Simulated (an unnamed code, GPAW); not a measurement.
# Polarising 1T-NiTe2 monolayer with a field along the normal

The dipole of the cell at several fields, atoms fixed. What does the strongest field give, and what length does the slope stand for?

**Method.** GPAW 26.7.0, plane waves (400 eV), PAW setups, PBE, 9×9 mesh, a dipole layer in the vacuum; geometry relaxed without an applied field with the unnamed code. The cell's area is 12.24 Å², and e/ε0 = 180.95 V Å.

Results, with one row withheld:

```
field (V/Å)  dipole (e Å)
       −0.2       −0.0766
       −0.1       −0.0383
      −0.05       −0.0191
       0.05        0.0191
        0.1        0.0383
        0.2        0.0766
        0.3             ?
```

Q: What is the dipole at 0.3 V/Å?

**Working.** A line through the 6 points has the slope α = 0.383 e Å per V/Å and the intercept p₀ = 0.0000 e Å (r.m.s. residual 2.8e−05). At 0.3 V/Å it gives p = 0.0000 + 0.383 × 0.3 = 0.1149 e Å; the run gives 0.1150 e Å, so the response stays linear to 0.1 % of the induced part. Dividing by ε0 and the area: α/(ε0 A) = 0.383 × 180.95 / 12.24 = 5.66 Å, against 2.77 Å between the outer nuclei.

**Limits.** This is the electronic response alone; ions that move would add to it in polar layers. No run was spin-polarised, so magnetic states weren't tested. Spin-orbit coupling is left out, which matters for the heavier atoms here.

Wall times in the study that this comes from, which may hold more runs than are used here (PBE, NiTe2, 3 atoms), on shared hosts:

| program | run | k-mesh | cutoff | hardware | runs | wall time |
| --- | --- | --- | --- | --- | --- | --- |
| unnamed code | cell relaxation | 9×9×1 | 420 eV | 4 threads of Intel Xeon Platinum 8375C at 2.90GHz (Ice Lake) | 1 | 20 s |

[Logs are printed without paths, hosts, clocks, repeated set-up lines and the standing remarks that a program may print on its own settings, such as how far it seeks lower states.]
